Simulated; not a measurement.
## Lattice dynamics of SrTeSe4 (built on the sites of a database entry of SrSO4)

Symmetry: F-43m, No. 216, cubic system. The conventional cell has a = 10.037 Å, b = 10.037 Å, c = 10.037 Å, α = 90.00°, β = 90.00°, γ = 90.00°. Nearest to Sr lie 12 Se at 4.12 Å. Nearest to Te lie 4 Se at 2.48 Å. Nearest to Se lie 1 Te at 2.48 Å and 3 Sr at 4.12 Å. Farther neighbours and most contacts between anions are not listed.

```
Sr Te Se
1.0
     0.00000    5.01842    5.01842
     5.01842    0.00000    5.01842
     5.01842    5.01842    0.00000
Sr Te Se
1 1 4
Direct
  0.50000 0.50000 0.50000
  0.00000 0.00000 0.00000
  0.85743 0.85743 0.85743
  0.42772 0.85743 0.85743
  0.85743 0.42772 0.85743
  0.85743 0.85743 0.42772
```

```
method                                                  : DFT PBEsol, scalar-relativistic, plane waves, PAW
program                                                 : unnamed code
settings of one run                                     : cutoff 420 eV, 6×6×6 k-mesh, 2×2×2 q-mesh, Methfessel-Paxton occupations, smearing width 0.2 eV
cost                                                    : 2 runs, 2.7 min in all on 8 threads of Intel Xeon Platinum 8488C (Sapphire Rapids), shared host (the runs of this entry)
notes                                                   : The structure was built from a prototype and need not be the compound’s stable phase. The program’s warnings: phonon interpolation lacks quadrupole term and vibrations at or below zero. With no gap, or one that is small against the smearing, the frequencies hang on the k mesh and the smearing, most of all near Kohn anomalies. A semilocal functional can close a gap that the real compound would have, so the metallic treatment may be an artefact of the level. Spin-orbit coupling is left out, which can matter for the heavy elements here. The starting cell was built on a prototype and not taken from a measurement, so the phase need not exist. [rest of the remark cut]
space group (within 0.01 Å)                             : F-43m
volume per atom                                         : 42.1 Å³
electronic character                                    : no gap on this mesh
highest optical mode at the zone centre (no LO-TO term) : 218 cm⁻¹
lowest optical zone-centre mode                         : -122 cm⁻¹
lowest mode on the q mesh (acoustic modes at Γ apart)   : -122 cm⁻¹
highest frequency on the path or at a solved wavevector : 232 cm⁻¹
imaginary modes on the 2×2×2 q mesh                     : yes
```

Modes are clearly imaginary (beyond 10i cm⁻¹) at 3 of the 3 irreducible wavevectors, most at Γ (121.6i cm⁻¹), so this structure is not a minimum of the energy. The optical modes at Γ span -122 to 218 cm⁻¹ (negative means imaginary).

[Logs are printed without paths, hosts, clocks, repeated set-up lines and the standing remarks that a program may print on its own settings, such as how far it seeks lower states.]

[Hosts, paths, dates, database ids (printed as entryN), source tags and the programs' standing remarks are cut or masked in the printed files.]
